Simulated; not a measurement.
# The 1T-MnSeTe monolayer under a gate, part 2 of 3

Aim: charge, voltage and capacitance of the 1T-MnSeTe monolayer in a field-effect set-up.

Plane-wave DFT, PBE-D3(BJ), built-in PAW (the session's first sound run).

So far. Step 2 (Relaxing the slab): The lattice constant a goes from 3.637 to 3.616 Å.

### Step 3. Gated layer, added electrons 0

The slab is cut off from its images along the normal. A charged sheet stands for each gate, the layer takes the opposite charge, and a barrier ahead of the sheet keeps electrons from leaking to it. The uncharged case sets the zero; a dense mesh is needed because few carriers fill a small part of the zone.

The cell differs from the one that the last finished run ended in (c 36.820 → 35.975 Å).

input.yaml reads:

```yaml
crystal:
  lattice:
    - [3.6163736186, 0.0, 0.0]
    - [-1.8081868093, 3.1318714233, 0.0]
    - [0.0, 0.0, 35.9750511303]
  atoms:
    - { symbol: Te, position: [0.6666666667, 0.3333333333, 0.4572613376], spin: -0.1 }
    - { symbol: Mn, position: [0.0, 0.0, 0.5054388914], spin: 2.98 }
    - { symbol: Se, position: [0.3333333333, 0.6666666667, 0.5427386624], spin: -0.06 }
  periodic: [true, true, false]
  symmetry: { detect: true }
magnetization:
  spin_polarized: true
kpoints:
  mp_grid: { grid: [48, 48, 1] }
  band_path:
    path: [[0, 0, 0], [0.5, 0, 0], [0.33333333, 0.33333333, 0], [0, 0, 0]]
    npoints: 16
hamiltonian:
  xc: pbe
  dispersion: d3bj
scf:
  occupations: { method: fermi_dirac, width: 0.02585 }
  convergence: { dr2_threshold: 1.0e-10 }
output:
  forces: true
  eigenvalues: true
  dos: { projected: true, e_range: [-3, 3], de: 0.01 }
  write_potential: true
  write_density: true
  volumetric_format: npy
  elf: true
external_charges:
  - { charge: 0, barrier: 10, axis: 3, height: 22.525, sigma: 0.25 }
```

Run with:

```bash
> dft run input.yaml --threads 4 --pin off --max-ram 12288MiB --backend cpu --events-out ev --progress --plain --runs-dir out
```

Numbers of over 12 decimals in the logs are rounded to 6 here.

What it wrote:

```text
[...]
Crystal: 3 atoms, lattice volume = 407.454 Å³
Basis set: ecut = 420 eV, 7873 PW (Γ), exchange–correlation on 50×50×486 points (8 copies of the dense FFT grid, shifted against one another)
Bands: 31, of which v1, the nominal top of the filled ones, is band 24 counted from 1 (23 counted from 0)
Symmetry: 6 space group operations
[...]
k-points: 217 of 2304 (time reversal used)
[...]
Starting moments: Σ|m| = 3.14 μB on 3 of 3 sites
[...]
SCF iter  13: F=-16349.789159 eV  HF=-16349.789159 eV  |F-HF|=3.64e-12  |Δ(HF+E_count)|=  3.93e-10  Δρ=2.93e-8 (↑2.93e-8 ↓2.25e-8)  dr2=5.50e-12  dr2_m=1.31e-12  M=3.016 μB ∫|m|=3.541 μB  ethr=1.00e-12  ⟨swp⟩=8.9  Hψ=75205  notcnv=0
[...]
SCF 1 converged in 13 iterations: F = -16349.789159 eV  dr2 = 5.50e-12
[...]
NSCF: frozen V_eff on 49 k-points
SCF converged after 13 iterations
[...]
Magnetization: 3.0157 μB (25.0079 up, 21.9921 down)
Absolute magnetization: 3.5397 μB (∫|ρ↑−ρ↓|, with the PAW one-centre terms)
[...]
Per-site moments (μB) at R_I (Å): [(-0.099671, 1.119338), (3.018547, 1.023796), (-0.054826, 1.023796)]
Free energy (F): -16349.789159 eV
[...]
Internal energy: -16349.785795 eV  (E = F + TS)
E sigma→0 (E₀):  -16349.787477 eV
Entropy (-TS):   -0.003364 eV (-1.121 meV/atom)
Fermi energy:    -4.733007 eV
[...]
--- Forces (eV/Å), atoms and charges each counted from 1 ---
  atom   1  Te    -0.00000000     0.00000000    -0.02770115
  atom   2  Mn     0.00000000     0.00000000     0.02339760
  atom   3  Se     0.00000000    -0.00000000    -0.02744168
  external charge   1     0.00000000     0.00000000     0.03174549
  max |Σ_I F_I| component, the external charges' with the atoms': 2.60e-7 eV/Å
--- Band table (eV; the first three rows and the last of 434) ---
  k-point 0 ↑: bands = [... 20 lower, -7.4585, -7.2681, -5.9674, -4.2067, -4.2067, -2.6990, -2.6990, -0.9734, ... 3 higher]
  k-point 1 ↑: bands = [... 20 lower, -7.4606, -7.2640, -5.9637, -4.2363, -4.2133, -2.7410, -2.7063, -0.9630, ... 3 higher]
  k-point 2 ↑: bands = [... 20 lower, -7.4668, -7.2529, -5.9529, -4.3217, -4.2328, -2.8604, -2.7278, -0.9331, ... 3 higher]
  k-point 216 ↓: bands = [... 20 lower, -7.0538, -7.0008, -3.9797, -3.8382, -3.8148, -3.3001, -2.7283, 0.2230, ... 3 higher]
```

It took 5.4 min on 4 threads of Arm Neoverse V1, shared host; peak memory 3.7 GiB; 20 min of CPU time.

Numbers from this step:

```yaml
energy_at_zero_smearing: -16349.7875 eV
total_moment: 3.016 μB
site_moments: -0.09967, 3.019, -0.05483 μB
potential_beyond_the_upper_barrier_and_gate_less_the_barrier_from_the_fermi_level: 4.991 eV
```

Running mean over a fixed 2.5 Å (it still follows the layers) of the planar mean; beyond a gate it holds the 10 eV model barrier. The electron's electrostatic potential energy less the Fermi level by z:

```tsv
z (Å)	electron's electrostatic potential energy less the Fermi level (eV)
4	4.48
5	4.48
6	4.48
7	4.48
8	4.48
9	4.48
10	4.48
11	4.48
12	4.47
13	4.45
14	4.14
15	1.84
16	-0.725
17	-3.87
18	-5.97
19	-5.47
20	-0.970
21	2.93
22	7.76
23	11.9
24	14.9
25	15.0
26	15.0
27	15.0
28	15.0
29	15.0
30	15.0
31	15.0
32	15.0
```

The density of states has structure finer than the step of the table below, so its rows give means over 0.1 eV, whole bins alone (the curve runs from -3 to 1.99 eV). Peaks (eV: height): total -2.49: 9.11, -2.38: 10.7, -2.32: 7.94, -1.26: 6.27, 0.88: 15.3, 1.02: 9.73, 1.09: 12.0; up -2.86: 3.95, -2.55: 6.46, -2.49: 6.15, -2.32: 6.85, -2.08: 4.88, -1.15: 3.72, 0.89: 5.24; down -2.38: 9.53, -2.25: 3.13, -1.26: 4.94, 0.47: 4.68, 0.88: 11.4, 1.02: 8.84, 1.09: 11.2.

The density of states by energy, zero at the Fermi level; means over each step; values in states/eV a cell:

```tsv
energy (eV)	total	up	down
-2.9	5.21	3.14	2.07
-2.8	4.67	2.96	1.71
-2.7	3.62	1.89	1.73
-2.6	5.08	3.09	1.99
-2.5	7.41	4.54	2.87
-2.4	5.82	2.07	3.76
-2.3	4.64	3.18	1.46
-2.2	2.40	0.545	1.86
-2.1	3.42	2.04	1.37
-2.0	3.46	2.20	1.25
-1.9	2.60	1.41	1.19
-1.8	2.28	1.13	1.15
-1.7	2.62	1.42	1.20
-1.6	2.78	1.50	1.28
-1.5	3.13	1.74	1.39
-1.4	3.56	1.82	1.74
-1.3	3.45	1.39	2.05
-1.2	2.99	2.03	0.962
-1.1	1.47	0.925	0.542
-1.0	1.16	0.720	0.440
-0.9	1.07	0.687	0.382
-0.8	1.02	0.679	0.337
-0.7	1.00	0.701	0.302
-0.6	1.01	0.742	0.271
-0.5	0.861	0.617	0.244
-0.4	0.682	0.462	0.221
-0.3	0.573	0.374	0.198
-0.2	0.494	0.315	0.178
-0.1	1.49	1.33	0.159
0.0	1.46	0.964	0.500
0.1	1.79	0.802	0.986
0.2	2.04	1.00	1.03
0.3	2.88	1.44	1.43
0.4	4.26	1.72	2.54
0.5	3.47	1.20	2.28
0.6	1.81	0.877	0.938
0.7	1.61	0.923	0.691
0.8	2.90	1.96	0.941
0.9	9.36	2.96	6.40
1.0	6.09	1.01	5.08
1.1	6.66	0.808	5.85
1.2	2.46	0.836	1.63
1.3	1.19	1.10	0.0897
1.4	1.27	0.708	0.557
1.5	2.17	0.502	1.67
1.6	1.72	0.397	1.32
1.7	2.54	0.331	2.21
1.8	1.60	0.288	1.31
1.9	1.45	0.257	1.19
```

Projected DOS per atom over height of the atomic layer and energy from the Fermi level. Layers: Te Mn Se from below.

Ten even steps from '_' (0.21 states/eV) to '@' (5.57 states/eV), each cell a mean:
```
__..__
__..__
__..__
__::__
::@@..
__::__
__--__
__::__
__..__
______
______
______
______
______
::__..
......
....__
......
....__
..##::
..--..
..==..
```
Columns: height of the atomic layer (Å) from 16.4 to 19.5 (not evenly spaced); rows upwards: energy from the Fermi level (eV) from -2.98 to 1.97.

Projected DOS per atom, spin up over height of the atomic layer and energy from the Fermi level. Layers: Te Mn Se from below.

Values in states/eV, 22 rows by 3 columns, each cell a mean:
```
0.18 0.04 0.05
0.22 0.06 0.07
0.38 0.14 0.17
0.43 0.20 0.24
0.71 0.52 0.51
0.56 0.47 0.43
0.36 0.33 0.42
0.43 0.43 0.54
0.24 0.26 0.34
0.20 0.23 0.31
0.15 0.09 0.21
0.26 0.14 0.30
0.28 0.13 0.26
0.41 0.20 0.45
0.58 0.35 0.62
0.53 0.59 0.53
0.33 0.56 0.36
0.54 0.97 0.54
0.21 0.81 0.22
0.55 2.86 0.24
0.50 1.74 0.20
0.41 2.29 0.19
```
Columns: height of the atomic layer (Å) from 16.4 to 19.5 (not evenly spaced); rows upwards: energy from the Fermi level (eV) from -2.98 to 1.97.

Projected DOS per atom, spin down over height of the atomic layer and energy from the Fermi level. Layers: Te Mn Se from below.

Values in states/eV, 22 rows by 3 columns, each cell a mean:
```
0.22 0.74 0.27
0.19 1.11 0.40
0.06 0.74 0.23
0.26 1.53 0.14
0.62 5.05 0.27
0.11 0.97 0.05
0.12 1.65 0.10
0.06 1.25 0.10
0.03 0.63 0.06
0.04 0.11 0.02
0.06 0.12 0.03
0.10 0.13 0.04
0.15 0.14 0.05
0.26 0.16 0.09
0.89 0.24 0.55
0.68 0.24 0.44
0.58 0.25 0.34
0.60 0.28 0.35
0.77 0.33 0.47
0.61 1.10 1.25
0.32 0.60 0.91
0.51 0.44 0.82
```
Columns: height of the atomic layer (Å) from 16.4 to 19.5 (not evenly spaced); rows upwards: energy from the Fermi level (eV) from -2.98 to 1.97.

Deep bands are left out, so band numbers here count from the lowest band kept and differ from the log's. The electronic bands at the labelled points (eV, zero at the Fermi level; # counts the bands kept):

```tsv
point	up #8	up #9	up #10	up #11	down #5	down #6	down #7	down #8
Γ	0.53	0.53	2.03	2.03	0.15	0.15	0.69	0.69
halfway	-1.12	-0.33	0.20	1.53	-1.34	-0.86	0.22	1.04
M	-2.00	-1.42	0.80	1.31	-2.26	-1.31	0.00	0.85
halfway	-2.04	-1.57	0.25	0.85	-2.29	-2.20	0.48	0.90
K	-1.91	-1.78	-0.08	0.75	-2.32	-2.27	0.75	0.89
halfway	-1.53	-0.68	0.40	0.80	-1.68	-1.32	0.47	0.90
Γ	0.53	0.53	2.03	2.03	0.15	0.15	0.69	0.69
```

Spin density in the ca plane at fractional y = 0.000, with atoms of Mn within 0.2 Å of it.

Ten even steps from '0' (0.0 e/Å³) to '9' (4.4 e/Å³), each cell a mean:
```
00000000000000000000000266200000000000000000
00000000000000000000000011000000000000000000
00000000000000000000000000000000000000000000
00000000000000000000000000000000000000000000
00000000000000000000000000000000000000000000
00000000000000000000000000000000000000000000
00000000000000000000000000000000000000000000
00000000000000000000000033000000000000000000
00000000000000000000000399300000000000000000
```
Columns run along c (16.0 Å, from fractional 0.26 to 0.70 of the cell), rows up along a (3.6 Å). Atoms in or near the plane, at fractional coordinates: Mn at (0.51, 0.00).

Valence density in the ca plane at fractional y = 0.000, with atoms of Mn within 0.2 Å of it. It is the smooth field of the valence electrons, not physical close to the nuclei.

Ten steps, logarithmic in the rise over the least value, from '0' (0 e/Å³) to '9' (23 e/Å³), each cell a mean:
```
00000000000000001137984100000000000000000000
00000000000000011124542110000000000000000000
00000000000000111111111111000000000000000000
00000000000001122111111221100000000000000000
00000000000001222111111221100000000000000000
00000000000001122111111111000000000000000000
00000000000000111112221111000000000000000000
00000000000000001135763100000000000000000000
00000000000000000148995100000000000000000000
```
Columns run along c (16.0 Å, from fractional 0.30 to 0.75 of the cell), rows up along a (3.6 Å). Atoms in or near the plane, at fractional coordinates: Mn at (0.51, 0.00).

ELF of down spins in the ca plane at fractional y = 0.000, with atoms of Mn within 0.2 Å of it. It is the smooth field of the valence electrons, not physical close to the nuclei.

Values, 5 rows by 16 columns, each cell a mean:
```
0.00 0.00 0.00 0.01 0.08 0.26 0.24 0.62 0.19 0.14 0.02 0.00 0.00 0.00 0.00 0.00
0.00 0.00 0.01 0.09 0.45 0.58 0.54 0.19 0.61 0.56 0.17 0.01 0.00 0.00 0.00 0.00
0.00 0.00 0.01 0.17 0.63 0.58 0.56 0.34 0.70 0.70 0.30 0.02 0.00 0.00 0.00 0.00
0.00 0.00 0.00 0.06 0.33 0.53 0.48 0.18 0.50 0.45 0.11 0.01 0.00 0.00 0.00 0.00
0.00 0.00 0.00 0.01 0.04 0.18 0.20 0.78 0.16 0.08 0.01 0.00 0.00 0.00 0.00 0.00
```
Columns run along c (16.0 Å, from fractional 0.30 to 0.75 of the cell), rows up along a (3.6 Å). Atoms in or near the plane, at fractional coordinates: Mn at (0.51, 0.00).

There is no gap.

### Step 4. Gated layer, added electrons 1×10¹³ per cm²

input.yaml, the sections that differ from step 3:

```yaml
total_charge: -0.011326
kpoints:
  mp_grid: { grid: [48, 48, 1] }
output:
  forces: true
  eigenvalues: true
  write_potential: true
  write_density: true
  volumetric_format: npy
external_charges:
  - { charge: 0, barrier: 10, axis: 3, height: 22.525, sigma: 0.25 }
  - { charge: 0.011326, axis: 3, height: 24.025, sigma: 0.42 }
# crystal, magnetization, hamiltonian, scf: as in step 3
```

What it wrote:

```text
[...]
Crystal: 3 atoms, lattice volume = 407.454 Å³
Basis set: ecut = 420 eV, 7873 PW (Γ), exchange–correlation on 50×50×486 points (8 copies of the dense FFT grid, shifted against one another)
Bands: 31, of which v1, the nominal top of the filled ones, is band 24 counted from 1 (23 counted from 0)
Symmetry: 6 space group operations
[...]
k-points: 217 of 2304 (time reversal used)
[...]
Starting moments: Σ|m| = 3.14 μB on 3 of 3 sites
[...]
SCF iter  13: F=-16349.842410 eV  HF=-16349.842410 eV  |F-HF|=2.91e-11  |Δ(HF+E_count)|=  2.47e-10  Δρ=2.14e-8 (↑2.14e-8 ↓1.86e-8)  dr2=2.33e-12  dr2_m=1.01e-12  M=3.023 μB ∫|m|=3.544 μB  ethr=1.00e-12  ⟨swp⟩=8.8  Hψ=75189  notcnv=0
[...]
SCF 1 converged in 13 iterations: F = -16349.842410 eV  dr2 = 2.33e-12
[...]
SCF converged after 13 iterations
[...]
Magnetization: 3.0229 μB (25.0171 up, 21.9942 down)
Absolute magnetization: 3.5427 μB (∫|ρ↑−ρ↓|, with the PAW one-centre terms)
[...]
Per-site moments (μB) at R_I (Å): [(-0.100091, 1.119338), (3.022412, 1.023796), (-0.053160, 1.023796)]
Free energy (F): -16349.842410 eV
[...]
Internal energy: -16349.839044 eV  (E = F + TS)
E sigma→0 (E₀):  -16349.840727 eV
Entropy (-TS):   -0.003366 eV (-1.122 meV/atom)
Fermi energy:    -4.421312 eV
[...]
--- Forces (eV/Å), atoms and charges each counted from 1 ---
  atom   1  Te    -0.00000000     0.00000000    -0.03083675
  atom   2  Mn     0.00000000    -0.00000000     0.01736836
  atom   3  Se     0.00000000    -0.00000000    -0.01963580
  external charge   1     0.00000000     0.00000000     0.03412845
  external charge   2     0.00000000     0.00000000    -0.00102393
  max |Σ_I F_I| component, the external charges' with the atoms': 3.30e-7 eV/Å
--- Band table (eV; the first three rows and the last of 434) ---
  k-point 0 ↑: bands = [... 20 lower, -7.1492, -6.9587, -5.6808, -3.9033, -3.9033, -2.3910, -2.3910, -0.6709, ... 3 higher]
  k-point 1 ↑: bands = [... 20 lower, -7.1513, -6.9545, -5.6770, -3.9330, -3.9098, -2.4331, -2.3984, -0.6603, ... 3 higher]
  k-point 2 ↑: bands = [... 20 lower, -7.1575, -6.9436, -5.6658, -4.0187, -3.9293, -2.5526, -2.4199, -0.6299, ... 3 higher]
  k-point 216 ↓: bands = [... 20 lower, -6.7440, -6.7047, -3.6685, -3.5268, -3.5038, -2.9907, -2.4221, 0.5257, ... 3 higher]
```

The job ended after 4.8 min (4 threads; peak memory 3.7 GiB).

Numbers from this step:

* energy at zero smearing: -16349.8407 eV
* total moment: 3.023 μB
* site moments: -0.1001, 3.022, -0.05316 μB
* potential beyond the upper barrier and gate, less the barrier, from the Fermi level: 4.370 eV

Against the uncharged case this takes +0.62 V.

### Step 5. Gated layer, added electrons 2×10¹³ per cm²

Edit input.yaml of step 4 so:

```diff
@@ -13,3 +13,3 @@
   spin_polarized: true
-total_charge: -0.011326
+total_charge: -0.022652
 kpoints:
@@ -30,2 +30,2 @@
   - { charge: 0, barrier: 10, axis: 3, height: 22.525, sigma: 0.25 }
-  - { charge: 0.011326, axis: 3, height: 24.025, sigma: 0.42 }
+  - { charge: 0.022652, axis: 3, height: 24.025, sigma: 0.42 }
```

What it wrote:

```text
[...]
Crystal: 3 atoms, lattice volume = 407.454 Å³
Basis set: ecut = 420 eV, 7873 PW (Γ), exchange–correlation on 50×50×486 points (8 copies of the dense FFT grid, shifted against one another)
Bands: 31, of which v1, the nominal top of the filled ones, is band 24 counted from 1 (23 counted from 0)
Symmetry: 6 space group operations
[...]
k-point 0 ↑: bands = [... 20 lower, -6.8408, -6.6505, -5.3956, -3.6012, -3.6012, -2.0843, -2.0843, -0.3706, ... 3 higher]
  k-point 1 ↑: bands = [... 20 lower, -6.8429, -6.6463, -5.3917, -3.6310, -3.6076, -2.1265, -2.0917, -0.3598, ... 3 higher]
  k-point 2 ↑: bands = [... 20 lower, -6.8492, -6.6353, -5.3802, -3.7169, -3.6271, -2.2462, -2.1133, -0.3289, ... 3 higher]
  k-point 216 ↓: bands = [... 20 lower, -6.4356, -6.4101, -3.3588, -3.2168, -3.1942, -2.6829, -2.1175, 0.8266, ... 3 higher]
[key lines of the parts left out:]
SCF converged after 13 iterations
Magnetization: 3.0295 μB (25.0261 up, 21.9966 down)
Free energy (F): -16349.889132 eV
Fermi energy:    -4.110839 eV
```

Wall time 5.1 min (4 threads); peak memory 3.7 GiB.

Against the uncharged case this takes +1.24 V.

### Step 6. Gated layer, added electrons 4×10¹³ per cm²

Edit input.yaml of step 5 so:

```diff
@@ -13,3 +13,3 @@
   spin_polarized: true
-total_charge: -0.022652
+total_charge: -0.045304
 kpoints:
@@ -30,2 +30,2 @@
   - { charge: 0, barrier: 10, axis: 3, height: 22.525, sigma: 0.25 }
-  - { charge: 0.022652, axis: 3, height: 24.025, sigma: 0.42 }
+  - { charge: 0.045304, axis: 3, height: 24.025, sigma: 0.42 }
```

What it wrote:

```text
[...]
Crystal: 3 atoms, lattice volume = 407.454 Å³
Basis set: ecut = 420 eV, 7873 PW (Γ), exchange–correlation on 50×50×486 points (8 copies of the dense FFT grid, shifted against one another)
Bands: 31, of which v1, the nominal top of the filled ones, is band 24 counted from 1 (23 counted from 0)
Symmetry: 6 space group operations
[...]
k-point 0 ↑: bands = [... 20 lower, -6.2274, -6.0376, -4.8301, -3.0011, -3.0011, -1.4750, -1.4750, 0.2221, ... 3 higher]
  k-point 1 ↑: bands = [... 20 lower, -6.2295, -6.0334, -4.8259, -3.0312, -3.0076, -1.5173, -1.4825, 0.2334, ... 3 higher]
  k-point 2 ↑: bands = [... 20 lower, -6.2358, -6.0224, -4.8136, -3.1177, -3.0269, -1.6373, -1.5041, 0.2656, ... 3 higher]
  k-point 216 ↓: bands = [... 20 lower, -5.8256, -5.8231, -2.7439, -2.6017, -2.5798, -2.0718, -1.5129, 1.4230, ... 3 higher]
[key lines of the parts left out:]
SCF converged after 15 iterations
Magnetization: 3.0411 μB (25.0432 up, 22.0021 down)
Free energy (F): -16349.963112 eV
Fermi energy:    -3.494016 eV
```

Wall time 5.4 min (4 threads); peak memory 3.7 GiB.

Against the uncharged case this takes +2.47 V.

### Step 7. Gated layer, added electrons 7×10¹³ per cm²

Edit input.yaml of step 6 so:

```diff
@@ -13,3 +13,3 @@
   spin_polarized: true
-total_charge: -0.045304
+total_charge: -0.079282
 kpoints:
@@ -30,2 +30,2 @@
   - { charge: 0, barrier: 10, axis: 3, height: 22.525, sigma: 0.25 }
-  - { charge: 0.045304, axis: 3, height: 24.025, sigma: 0.42 }
+  - { charge: 0.079282, axis: 3, height: 24.025, sigma: 0.42 }
```

What it wrote:

```text
[...]
Crystal: 3 atoms, lattice volume = 407.454 Å³
Basis set: ecut = 420 eV, 7873 PW (Γ), exchange–correlation on 50×50×486 points (8 copies of the dense FFT grid, shifted against one another)
Bands: 31, of which v1, the nominal top of the filled ones, is band 24 counted from 1 (23 counted from 0)
Symmetry: 6 space group operations
[...]
k-point 0 ↑: bands = [... 20 lower, -5.3166, -5.1288, -3.9950, -2.1130, -2.1130, -0.5727, -0.5727, 1.0855, ... 3 higher]
  k-point 1 ↑: bands = [... 20 lower, -5.3188, -5.1245, -3.9904, -2.1434, -2.1193, -0.6151, -0.5801, 1.0977, ... 3 higher]
  k-point 2 ↑: bands = [... 20 lower, -5.3250, -5.1134, -3.9771, -2.2309, -2.1385, -0.7356, -0.6020, 1.1325, ... 3 higher]
  k-point 216 ↓: bands = [... 20 lower, -4.9617, -4.9167, -1.8342, -1.6921, -1.6714, -1.1680, -0.6190, 2.3021, ... 3 higher]
[key lines of the parts left out:]
SCF converged after 14 iterations
Magnetization: 3.0538 μB (25.0666 up, 22.0127 down)
Free energy (F): -16350.025952 eV
Fermi energy:    -2.580239 eV
```

It took 4.7 min on 4 threads; peak memory 3.7 GiB.

Against the uncharged case this takes +4.28 V.

### Step 8. Gated layer, added electrons 11×10¹³ per cm²

Edit input.yaml of step 7 so:

```diff
@@ -13,3 +13,3 @@
   spin_polarized: true
-total_charge: -0.079282
+total_charge: -0.124586
 kpoints:
@@ -30,2 +30,2 @@
   - { charge: 0, barrier: 10, axis: 3, height: 22.525, sigma: 0.25 }
-  - { charge: 0.079282, axis: 3, height: 24.025, sigma: 0.42 }
+  - { charge: 0.124586, axis: 3, height: 24.025, sigma: 0.42 }
```

What it wrote:

```text
[...]
Crystal: 3 atoms, lattice volume = 407.454 Å³
Basis set: ecut = 420 eV, 7873 PW (Γ), exchange–correlation on 50×50×486 points (8 copies of the dense FFT grid, shifted against one another)
Bands: 31, of which v1, the nominal top of the filled ones, is band 24 counted from 1 (23 counted from 0)
Symmetry: 6 space group operations
[...]
k-point 0 ↑: bands = [... 20 lower, -4.1258, -3.9422, -2.9119, -0.9558, -0.9558, 0.6039, 0.6039, 2.1517, ... 3 higher]
  k-point 1 ↑: bands = [... 20 lower, -4.1279, -3.9378, -2.9068, -0.9867, -0.9621, 0.5613, 0.5964, 2.1658, ... 3 higher]
  k-point 2 ↑: bands = [... 20 lower, -4.1343, -3.9264, -2.8919, -1.0757, -0.9810, 0.4403, 0.5744, 2.2059, ... 3 higher]
  k-point 216 ↓: bands = [... 20 lower, -3.8377, -3.7357, -0.6495, -0.5079, -0.4890, 0.0091, 0.5442, 3.4387, ... 3 higher]
[key lines of the parts left out:]
SCF converged after 14 iterations
Magnetization: 3.0645 μB (25.0946 up, 22.0300 down)
Free energy (F): -16350.021594 eV
Fermi energy:    -1.388689 eV
```

Wall time 4.7 min (4 threads); peak memory 3.7 GiB; 18 min of CPU time.

Running mean over a fixed 2.5 Å (it still follows the layers) of the planar mean; beyond a gate it holds the 10 eV model barrier. The electron's electrostatic potential energy less the Fermi level by z:

```tsv
z (Å)	electron's electrostatic potential energy less the Fermi level (eV)
4	4.44
5	4.44
6	4.44
7	4.44
8	4.44
9	4.44
10	4.44
11	4.44
12	4.44
13	4.42
14	4.11
15	1.81
16	-0.746
17	-3.90
18	-6.01
19	-5.55
20	-1.30
21	1.75
22	5.04
23	7.33
24	8.95
25	8.43
26	8.34
27	8.34
28	8.34
29	8.34
30	8.34
31	8.34
32	8.34
```

Against the uncharged case this takes +6.65 V.

(Part 2 of 3 ends here.)

[Logs are printed without paths, hosts, clocks, repeated set-up lines and the standing remarks that a program may print on its own settings, such as how far it seeks lower states.]

[Hosts, paths, dates, database ids (printed as entryN), source tags and the programs' standing remarks are cut or masked in the printed files.]

[Maps of the electrostatic potential energy from the program leave out the sawtooth potential of an applied field or a dipole correction, so their vacuum need not be flat; planar profiles and work functions include it.]

[The density of states shown here was stored with 400 of the rows of the run's finer table, so its peaks can read low, often by over a quarter, or be missed, and its means over a window can be off by a tenth or more.]
